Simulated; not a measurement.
## 1T-BiSeBr bilayer (AA) in a perpendicular field

What dipole does a perpendicular field induce in the 1T-BiSeBr bilayer (AA), and does the gap follow? A positive field points along +c.

Program: an electronic-structure code. Level of theory: plane-wave DFT, PBE-D3(BJ), built-in PAW, in the first sound run; inputs show where later runs differ. Results are calculated unless marked as measured.

Report form: the programs' logs are mostly left out.

**1. The starting structure**

The cell holds 6 atoms: 2 Br, 2 Bi and 2 Se. Cell: a = 4.220 Å, b = 4.220 Å, c = 49.360 Å, α = 90.0°, β = 90.0°, γ = 120.0°. Regions: layer 1: 1T-BiSeBr, 3 atoms (1 Br, 1 Bi and 1 Se); layer 2: 1T-BiSeBr, 3 atoms (1 Br, 1 Bi and 1 Se). Vacuum lies along c.

**2. Relaxation**

The starting cell is a guess, so the in-plane lattice and the atoms are relaxed first, with the slab cut off from its images along the normal.

The input, input.yaml:

```yaml
crystal:
  lattice:
    - [4.22, 0.0, 0.0]
    - [-2.11, 3.654627204, 0.0]
    - [0.0, 0.0, 49.3602558457]
  atoms:
    - { symbol: Br, position: [0.6666666667, 0.3333333333, 0.407210207] }
    - { symbol: Bi, position: [0.0, 0.0, 0.4389425585] }
    - { symbol: Se, position: [0.3333333333, 0.6666666667, 0.4680917375] }
    - { symbol: Br, position: [0.6666666667, 0.3333333333, 0.5319082625] }
    - { symbol: Bi, position: [0.0, 0.0, 0.563640614] }
    - { symbol: Se, position: [0.3333333333, 0.6666666667, 0.592789793] }
  periodic: [true, true, false]
kpoints:
  mp_grid: { grid: [12, 12, 1] }
hamiltonian:
  xc: pbe
  dispersion: d3bj
scf:
  occupations: { method: fermi_dirac, width: 0.05 }
  convergence: { dr2_threshold: 1.0e-09 }
relax:
  f_tol: 0.004
  max_steps: 90
  cell: {}
output:
  write_potential: true
  write_density: true
  volumetric_format: npy
```

Command:

```
dft run input.yaml --threads 4 --pin off --max-ram 12288MiB --backend cpu --events-out ev --progress --plain --runs-dir out
```

It took 1.8 min on 4 threads of Intel Xeon Platinum 8488C (Sapphire Rapids), shared host; peak memory 1.5 GiB.

Step by step:

| step | energy less that of the first step (eV) | largest force component (eV/Å) | volume (Å³) |
| --- | --- | --- | --- |
| 1 | 0.0000 | 1.5374 | 761.26 |
| 2 | -0.4877 | 0.2117 | 766.05 |
| 3 | -0.5392 | 0.1029 | 742.62 |
| 4 | -0.5485 | 0.0430 | 729.05 |
| 5 | -0.5490 | 0.0071 | 727.70 |
| 6 | -0.5490 | 0.0003 | 727.80 |
| 7* | -0.5480 | 0.0005 | 727.80 |

Relaxation steps marked * repeat the geometry before them on a plane-wave basis chosen anew for their cell, so energy and pressure can jump there.

The run keeps the 6 symmetry operations that it works with, so distortions that break them were not tested.

| cell as run | before | after | change |
| --- | --- | --- | --- |
| a (Å) | 4.220 | 4.126 | -2.2 % |
| b (Å) | 4.220 | 4.126 | -2.2 % |

The atoms that moved most (Å, along periodic axes as changes of fractional coordinates times the final cell, across vacuum about the mean position):

| atom | dx | dy | dz | length |
| --- | --- | --- | --- | --- |
| Br1 | 0.000 | 0.000 | -0.387 | 0.387 |
| Se6 | 0.000 | 0.000 | 0.309 | 0.309 |
| Bi5 | 0.000 | 0.000 | 0.179 | 0.179 |
| Br4 | 0.000 | 0.000 | -0.175 | 0.175 |
| Se3 | 0.000 | 0.000 | 0.101 | 0.101 |
| Bi2 | 0.000 | 0.000 | -0.028 | 0.028 |

Final coordinates:

```xyz
6
Lattice="4.1262 0.0000 0.0000 -2.0631 3.5734 0.0000 0.0000 0.0000 49.3603" Properties=species:S:1:pos:R:3
Br    2.0631    1.1911   19.7135
Bi    0.0000    0.0000   21.6382
Se    0.0000    2.3823   23.2066
Br    2.0631    1.1911   26.0804
Bi    0.0000    0.0000   28.0003
Se    0.0000    2.3823   29.5693
```

The lattice constant a goes from 4.220 to 4.126 Å.

**3. Atoms held, field 0, start network**

A sawtooth potential applies the field, turning back in the middle of the vacuum. With the dipole correction the typed value is the field outside the slab. The induced dipole is small, so the SCF threshold is tight.

The cell differs from the one that the last finished run ended in (c 49.360 → 27.856 Å).

The input, input.yaml:

```yaml
crystal:
  lattice:
    - [4.1262072726, 0.0, 0.0]
    - [-2.0631036363, 3.5734003193, 0.0]
    - [0.0, 0.0, 27.8558281016]
  atoms:
    - { symbol: Br, position: [0.6666666667, 0.3333333333, 0.3230921718] }
    - { symbol: Bi, position: [0.0, 0.0, 0.3921900458] }
    - { symbol: Se, position: [0.3333333333, 0.6666666667, 0.4484939012] }
    - { symbol: Br, position: [0.6666666667, 0.3333333333, 0.551659113] }
    - { symbol: Bi, position: [0.0, 0.0, 0.6205833554] }
    - { symbol: Se, position: [0.3333333333, 0.6666666667, 0.6769078282] }
kpoints:
  mp_grid: { grid: [12, 12, 1] }
  band_path:
    path: [[0, 0, 0], [0.5, 0, 0], [0.33333333, 0.33333333, 0], [0, 0, 0]]
    npoints: 16
hamiltonian:
  xc: pbe
  dispersion: d3bj
scf:
  occupations: { method: fermi_dirac, width: 0.02585 }
  convergence: { dr2_threshold: 1.0e-10 }
efield:
  axis: 3
  dipole_correction: true
  ramp_position: 0.97
  ramp_width: 0.06
  amplitude: 0
output:
  dos: { projected: true, e_range: [-6, 5] }
  bader: true
  write_potential: true
  write_density: true
  volumetric_format: npy
  elf: true
```

The job ended after 26 s (4 threads; peak memory 1.2 GiB; 97 s of CPU time).

This step gave:

| Quantity | Value |
| --- | --- |
| gap on the k-mesh | 1.296 eV |
| dipole along the normal | 0.06040 e·Å |
| gap along the path | 1.296 eV |
| smallest direct gap along the path | 1.455 eV |
| step between the vacuum levels | -0.7412 eV |
| ionisation energy, upper face | 5.737 eV |
| electron affinity, upper face | 4.440 eV |
| ionisation energy, lower face | 6.478 eV |
| gap, the smaller of path and mesh | 1.296 eV |

Running mean over a fixed 2.8 Å (it still follows the layers) of the planar mean; the ramp of the sawtooth is left out. Table of electron's electrostatic potential energy less the Fermi level by z:

| z (Å) | electron's electrostatic potential energy less the Fermi level (eV) |
| --- | --- |
| 3.5 | 5.80 |
| 4.0 | 5.80 |
| 4.5 | 5.80 |
| 5.0 | 5.80 |
| 5.5 | 5.80 |
| 6.0 | 5.78 |
| 6.5 | 5.68 |
| 7.0 | 5.19 |
| 7.5 | 3.52 |
| 8.0 | 1.37 |
| 8.5 | -0.0626 |
| 9.0 | -1.54 |
| 9.5 | -4.23 |
| 10.0 | -6.35 |
| 10.5 | -6.35 |
| 11.0 | -6.05 |
| 11.5 | -6.12 |
| 12.0 | -4.88 |
| 12.5 | -2.00 |
| 13.0 | 0.362 |
| 13.5 | 1.31 |
| 14.0 | 0.733 |
| 14.5 | -0.207 |
| 15.0 | -0.962 |
| 15.5 | -2.64 |
| 16.0 | -5.43 |
| 16.5 | -6.92 |
| 17.0 | -6.63 |
| 17.5 | -6.46 |
| 18.0 | -6.36 |
| 18.5 | -4.50 |
| 19.0 | -1.49 |
| 19.5 | 0.718 |
| 20.0 | 2.31 |
| 20.5 | 3.60 |
| 21.0 | 4.59 |
| 21.5 | 4.96 |
| 22.0 | 5.04 |
| 22.5 | 5.05 |
| 23.0 | 5.06 |
| 23.5 | 5.06 |
| 24.0 | 5.06 |
| 24.5 | 5.06 |

The density of states has structure finer than the step of the table below, so its rows give means over 0.25 eV, whole bins alone (the curve runs from -6 to 2.6 eV). Peaks (eV: height): -2.580: 13.6, -2.440: 11.4, -2.060: 14.9, -1.840: 12.7, -1.090: 12.1, 2.130: 11.8, 2.570: 12.3.

Table of density of states by energy, zero at the Fermi level of the run, which the smearing sets inside the gap; means over each step:

| energy (eV) | density of states (states/eV a cell) |
| --- | --- |
| -5.50 | 0 |
| -5.25 | 0.0861 |
| -5.00 | 2.59 |
| -4.75 | 2.55 |
| -4.50 | 5.07 |
| -4.25 | 4.30 |
| -4.00 | 5.65 |
| -3.75 | 5.52 |
| -3.50 | 6.46 |
| -3.25 | 6.09 |
| -3.00 | 4.31 |
| -2.75 | 5.33 |
| -2.50 | 8.57 |
| -2.25 | 5.82 |
| -2.00 | 7.56 |
| -1.75 | 8.72 |
| -1.50 | 5.43 |
| -1.25 | 5.04 |
| -1.00 | 4.02 |
| -0.75 | 1.90 |
| -0.50 | 0 |
| -0.25 | 0 |
| 0.00 | 0 |
| 0.25 | 0 |
| 0.50 | 4.5e-4 |
| 0.75 | 0.167 |
| 1.00 | 0.392 |
| 1.25 | 1.23 |
| 1.50 | 2.85 |
| 1.75 | 3.29 |
| 2.00 | 6.52 |
| 2.25 | 5.39 |

Projected DOS per atom over height of the atomic layer and energy from the Fermi level. Layers: Br Bi Se Br Bi Se from below.

Ten even steps from '_' (0.00 states/eV) to '@' (2.83 states/eV), each cell a mean:
```
..**::..%%--
..++::..**::
__..____==..
________::__
____________
____________
____________
____________
..__::______
--..++..__::
--__++--..++
@@__@@==__++
++__::**__##
++....##..**
++::::--....
++--::++::::
--::::**--::
::::::--::..
..::..::::..
______::::..
____________
____________
```
Columns: height of the atomic layer (Å) from 9 to 18.9 (not evenly spaced); rows upwards: energy from the Fermi level (eV) from -5.96 to 2.59.

The electronic bands at the labelled points (eV, zero at the Fermi level of the run, which the smearing sets inside the gap):

| point | band 35 | band 36 | band 37 | band 38 | band 39 | band 40 | band 41 | band 42 |
| --- | --- | --- | --- | --- | --- | --- | --- | --- |
| Γ | -1.54 | -1.43 | -1.43 | -0.84 | 0.62 | 0.97 | 1.82 | 1.82 |
| halfway | -1.81 | -1.58 | -1.40 | -0.91 | 1.29 | 1.85 | 2.42 | 2.53 |
| M | -2.08 | -1.92 | -1.73 | -1.39 | 1.45 | 1.93 | 2.68 | 2.76 |
| halfway | -2.08 | -1.90 | -1.53 | -1.19 | 2.08 | 2.35 | 2.54 | 2.91 |
| K | -2.04 | -1.82 | -1.64 | -1.08 | 2.10 | 2.55 | 2.83 | 3.16 |
| halfway | -1.98 | -1.67 | -1.23 | -0.84 | 1.84 | 2.03 | 2.35 | 2.50 |
| Γ | -1.54 | -1.43 | -1.43 | -0.84 | 0.62 | 0.97 | 1.82 | 1.82 |

Electrostatic potential energy in the ca plane at fractional y = 0.000, with atoms of Bi within 0.2 Å of it. With pseudopotentials it is smooth inside the atoms' cores, unlike the true potential.

Values in eV, 6 rows by 16 columns, each cell a mean:
```
  6   6   6   6   6   6   5   2 -37 -56  -4   4   5   3 -18 -65
  6   6   6   6   6   6   5   3  -5  -9   1   4   5   3  -1 -12
  6   6   6   6   6   6   4   2   3   2   1   3   4   1   2   2
  6   6   6   6   6   6   4   2   2   1   1   3   4   2   2   1
  6   6   6   6   6   6   5   3 -12 -20   0   4   5   4  -5 -25
  6   6   6   6   6   6   5   1 -44 -64  -5   4   5   3 -23 -73
```
Columns run along c (16.0 Å, from fractional 0.07 to 0.64 of the cell; values clipped at the 3rd and 97th percentile), rows up along a (4.1 Å). Atoms in or near the plane, at fractional coordinates: Bi at (0.39, 0.00), Bi at (0.62, 0.00).

ELF in the ca plane at fractional y = 0.000, with atoms of Bi within 0.2 Å of it. It is the smooth field of the valence electrons, not physical close to the nuclei.

Values, 6 rows by 16 columns, each cell a mean:
```
0.00 0.00 0.00 0.00 0.00 0.00 0.03 0.14 0.38 0.30 0.23 0.04 0.01 0.07 0.38 0.26
0.00 0.00 0.00 0.00 0.00 0.06 0.33 0.34 0.29 0.34 0.40 0.24 0.11 0.39 0.25 0.35
0.00 0.00 0.00 0.00 0.01 0.18 0.65 0.71 0.20 0.26 0.65 0.44 0.24 0.74 0.36 0.15
0.00 0.00 0.00 0.00 0.01 0.15 0.60 0.65 0.20 0.27 0.61 0.41 0.22 0.69 0.32 0.19
0.00 0.00 0.00 0.00 0.00 0.03 0.20 0.23 0.35 0.37 0.31 0.16 0.07 0.24 0.28 0.39
0.00 0.00 0.00 0.00 0.00 0.00 0.01 0.15 0.35 0.27 0.23 0.03 0.01 0.06 0.39 0.20
```
Columns run along c (16.0 Å, from fractional 0.07 to 0.64 of the cell), rows up along a (4.1 Å). Atoms in or near the plane, at fractional coordinates: Bi at (0.39, 0.00), Bi at (0.62, 0.00).

Valence density in the ca plane at fractional y = 0.000, with atoms of Bi within 0.2 Å of it. It is the smooth field of the valence electrons, not physical close to the nuclei.

Ten steps, logarithmic in the rise over the least value, from '0' (0.0 e/Å³) to '9' (7.6 e/Å³), each cell a mean:
```
00000000000000000000124799863100000000136999
00000000000000000000123578642110000001135787
00000000000000000011122344432211000111123444
00000000000000000112222222222221101122222222
00000000000000000123322111223322111223221111
00000000000000000123322111223322111233321111
00000000000000000122222112222221101222221112
00000000000000000012222233322211000112222333
00000000000000000001123466532110000011124566
00000000000000000000124789853100000001136898
00000000000000000000125899963100000000247999
```
Columns run along c (16.0 Å, from fractional 0.07 to 0.64 of the cell), rows up along a (4.1 Å). Atoms in or near the plane, at fractional coordinates: Bi at (0.39, 0.00), Bi at (0.62, 0.00).

The gap is 1.30 eV, with the valence edge 5.74 eV and the conduction edge 4.44 eV under the upper vacuum level. Spin-orbit coupling, left out in this run, matters for the bands of elements this heavy.

**4. Atoms held, field 0.03 V/Å**

Edit input.yaml of step 3 so:

```diff
@@ -28,6 +28,4 @@
   ramp_width: 0.06
-  amplitude: 0
+  amplitude: 0.03
 output:
-  dos: { projected: true, e_range: [-6, 5] }
-  bader: true
   write_potential: true
@@ -35,2 +33 @@
   volumetric_format: npy
-  elf: true
```

It took 17 s on 4 threads; peak memory 1 GiB.

The dipole is 0.0864 e·Å, 0.0260 e·Å from its value without field, and the gap 1.319 eV.

**5. Atoms held, field -0.03 V/Å**

Edit input.yaml of step 4 so:

```diff
@@ -28,3 +28,3 @@
   ramp_width: 0.06
-  amplitude: 0.03
+  amplitude: -0.03
 output:
```

The job ended after 18 s (4 threads; peak memory 1.1 GiB).

The dipole is 0.0343 e·Å, -0.0260 e·Å from its value without field, and the gap 1.273 eV.

**6. Single point, field 0.15 V/Å**

Edit input.yaml of step 5 so:

```diff
@@ -26,5 +26,5 @@
   dipole_correction: true
-  ramp_position: 0.97
-  ramp_width: 0.06
-  amplitude: -0.03
+  ramp_position: 0.9605
+  ramp_width: 0.079
+  amplitude: 0.15
 output:
```

It took 13 s on 4 threads; peak memory 1.1 GiB; 49 s of CPU time.

The dipole is 0.191 e·Å, 0.130 e·Å from its value without field, and the gap 1.392 eV.

**7. Atoms held, field 0.25 V/Å**

Edit input.yaml of step 6 so:

```diff
@@ -28,3 +28,3 @@
   ramp_width: 0.079
-  amplitude: 0.15
+  amplitude: 0.25
 output:
```

Elapsed: 11 s, on 4 threads; peak memory 1.1 GiB; 43 s of CPU time.

The dipole is 0.277 e·Å, 0.217 e·Å from its value without field, and the gap 1.432 eV.

**8. Single point, field -0.25 V/Å**

Edit input.yaml of step 7 so:

```diff
@@ -28,4 +28,6 @@
   ramp_width: 0.079
-  amplitude: 0.25
+  amplitude: -0.25
 output:
+  dos: { projected: true, e_range: [-6, 5] }
+  bader: true
   write_potential: true
@@ -33 +35,2 @@
   volumetric_format: npy
+  elf: true
```

The job ended after 25 s (4 threads; peak memory 1.2 GiB; 97 s of CPU time).

The dipole is -0.157 e·Å, -0.218 e·Å from its value without field, and the gap 1.099 eV.

**9. Response, atoms held**

This step: plane-wave DFT, PBE-D3(BJ), built-in PAW; response to a field along the normal, atoms held.

The dipoles give the slope, and the difference of two potentials shows where the field is screened.

Numbers from this step:

```
equivalent conductor thickness p/(ε₀AE) : 10.66 Å
distance between the outer atoms        : 9.856 Å
```

The dipole of the cell by applied field:

| applied field (V/Å) | dipole of the cell (e·Å) |
| --- | --- |
| -0.250 | -0.157 |
| -0.030 | 0.0343 |
| 0.000 | 0.0604 |
| 0.030 | 0.0864 |
| 0.150 | 0.191 |
| 0.250 | 0.277 |

Local field over the applied field, running mean. From the potentials at -0.03 and 0.03 V/Å; running mean over 2.5 Å. Table of local field over applied field by z:

| z (Å) | local field over applied field |
| --- | --- |
| 4.5 | 0.999 |
| 5.0 | 0.998 |
| 5.5 | 0.993 |
| 6.0 | 0.979 |
| 6.5 | 0.939 |
| 7.0 | 0.850 |
| 7.5 | 0.707 |
| 8.0 | 0.540 |
| 8.5 | 0.371 |
| 9.0 | 0.226 |
| 9.5 | 0.133 |
| 10.0 | 0.0875 |
| 10.5 | 0.0602 |
| 11.0 | 0.0473 |
| 11.5 | 0.0482 |
| 12.0 | 0.0716 |
| 12.5 | 0.135 |
| 13.0 | 0.225 |
| 13.5 | 0.292 |
| 14.0 | 0.313 |
| 14.5 | 0.293 |
| 15.0 | 0.232 |
| 15.5 | 0.156 |
| 16.0 | 0.101 |
| 16.5 | 0.0696 |
| 17.0 | 0.0477 |
| 17.5 | 0.0410 |
| 18.0 | 0.0509 |
| 18.5 | 0.0959 |
| 19.0 | 0.204 |
| 19.5 | 0.367 |
| 20.0 | 0.545 |
| 20.5 | 0.715 |
| 21.0 | 0.853 |
| 21.5 | 0.938 |
| 22.0 | 0.977 |
| 22.5 | 0.992 |
| 23.0 | 0.997 |
| 23.5 | 0.999 |

Electrons, planar mean, per unit field. Table of induced electron density by z:

| z (Å) | induced electron density (e/Å³ per V/Å) |
| --- | --- |
| 4.5 | 2.0e-6 |
| 5.0 | 7.5e-6 |
| 5.5 | 2.6e-5 |
| 6.0 | 9.1e-5 |
| 6.5 | 2.8e-4 |
| 7.0 | 8.2e-4 |
| 7.5 | 0.00204 |
| 8.0 | 0.00344 |
| 8.5 | 0.00234 |
| 9.0 | 8.8e-4 |
| 9.5 | 3.9e-4 |
| 10.0 | -2.4e-4 |
| 10.5 | 4.6e-5 |
| 11.0 | 7.1e-4 |
| 11.5 | 3.0e-4 |
| 12.0 | -5.6e-4 |
| 12.5 | -9.2e-4 |
| 13.0 | -0.00174 |
| 13.5 | -0.00189 |
| 14.0 | 1.6e-4 |
| 14.5 | 0.00206 |
| 15.0 | 0.00143 |
| 15.5 | 5.1e-4 |
| 16.0 | 1.2e-4 |
| 16.5 | -1.5e-4 |
| 17.0 | 1.8e-4 |
| 17.5 | 7.9e-4 |
| 18.0 | -5.9e-5 |
| 18.5 | -8.0e-4 |
| 19.0 | -0.00126 |
| 19.5 | -0.00266 |
| 20.0 | -0.00323 |
| 20.5 | -0.00188 |
| 21.0 | -8.0e-4 |
| 21.5 | -3.0e-4 |
| 22.0 | -1.1e-4 |
| 22.5 | -3.5e-5 |
| 23.0 | -1.1e-5 |
| 23.5 | -3.4e-6 |

The smaller of the gaps on the path and on the k-mesh, counted as 0 under 0.03 eV. Table of gap by applied field:

| applied field (V/Å) | gap (eV) |
| --- | --- |
| -0.250 | 1.10 |
| -0.030 | 1.27 |
| 0.000 | 1.30 |
| 0.030 | 1.32 |
| 0.150 | 1.39 |
| 0.250 | 1.43 |

By hand: between -0.03 and 0.03 V/Å the dipole changes by 0.05210 e·Å, a slope of 0.8683 e·Å²/V. A perfect conductor of thickness t has p = ε₀AEt, so t = 180.95 × 0.8683 / 14.745 = 10.66 Å (e/ε₀ = 180.95 V·Å, A in Å²).

The induced dipole is that of a conductor 10.66 Å thick.

**10. Relaxing in the field, field 0.1 V/Å**

This step: plane-wave DFT, PBE-D3(BJ), built-in PAW.

Now the atoms may follow the field. A weak field makes forces of meV/Å to tens of meV/Å, so the force tolerance is set well below the usual one.

Edit input.yaml of step 8 so:

```diff
@@ -14,5 +14,2 @@
   mp_grid: { grid: [12, 12, 1] }
-  band_path:
-    path: [[0, 0, 0], [0.5, 0, 0], [0.33333333, 0.33333333, 0], [0, 0, 0]]
-    npoints: 16
 hamiltonian:
@@ -28,6 +25,7 @@
   ramp_width: 0.079
-  amplitude: -0.25
+  amplitude: 0.1
+relax:
+  f_tol: 0.001
+  max_steps: 60
 output:
-  dos: { projected: true, e_range: [-6, 5] }
-  bader: true
   write_potential: true
@@ -35,2 +33 @@
   volumetric_format: npy
-  elf: true
```

The job ended after 21 s (4 threads; peak memory 0.95 GiB; 80 s of CPU time).

Hardly anything moved in the relaxation; the energy changed by under 0.2 meV an atom.

Numbers from this step:

| Property | Result |
| --- | --- |
| gap on the k-mesh | 1.362 eV |
| dipole along the normal | 0.1495 e·Å |

The relaxation took 3 steps and lowered the energy by 1.2e-4 eV; the largest force on the free atoms ends at 8.9e-4 eV/Å.

The dipole is 0.150 e·Å, 0.0891 e·Å from its value without field, and the gap on the mesh 1.362 eV.

**11. Relaxing in the field, field -0.1 V/Å**

The opposite sign, again from the field-free geometry; the difference of the two cancels what relaxes without a field.

Edit input.yaml of step 10 so:

```diff
@@ -25,3 +25,3 @@
   ramp_width: 0.079
-  amplitude: 0.1
+  amplitude: -0.1
 relax:
```

Elapsed: 20 s, on 4 threads; peak memory 0.95 GiB; 77 s of CPU time.

Hardly anything moved in the relaxation; the energy changed by under 0.2 meV an atom.

Numbers from this step:

```yaml
gap_on_the_k_mesh: 1.226 eV
dipole_along_the_normal: -0.02859 e·Å
```

The relaxation took 3 steps and lowered the energy by 1.1e-4 eV; the largest force on the free atoms ends at 4.8e-4 eV/Å.

The dipole is -0.0286 e·Å, -0.0890 e·Å from its value without field, and the gap on the mesh 1.226 eV.

(Part 1 of 2 ends here.)

[Logs are printed without paths, hosts, clocks, repeated set-up lines and the standing remarks that a program may print on its own settings, such as how far it seeks lower states.]

[Hosts, paths, dates, database ids (printed as entryN), source tags and the programs' standing remarks are cut or masked in the printed files.]

[Maps of the electrostatic potential energy from the program leave out the sawtooth potential of an applied field or a dipole correction, so their vacuum need not be flat; planar profiles and work functions include it.]

[The density of states shown here was stored with 400 of the rows of the run's finer table, so its peaks can read low, often by over a quarter, or be missed, and its means over a window can be off by a tenth or more.]
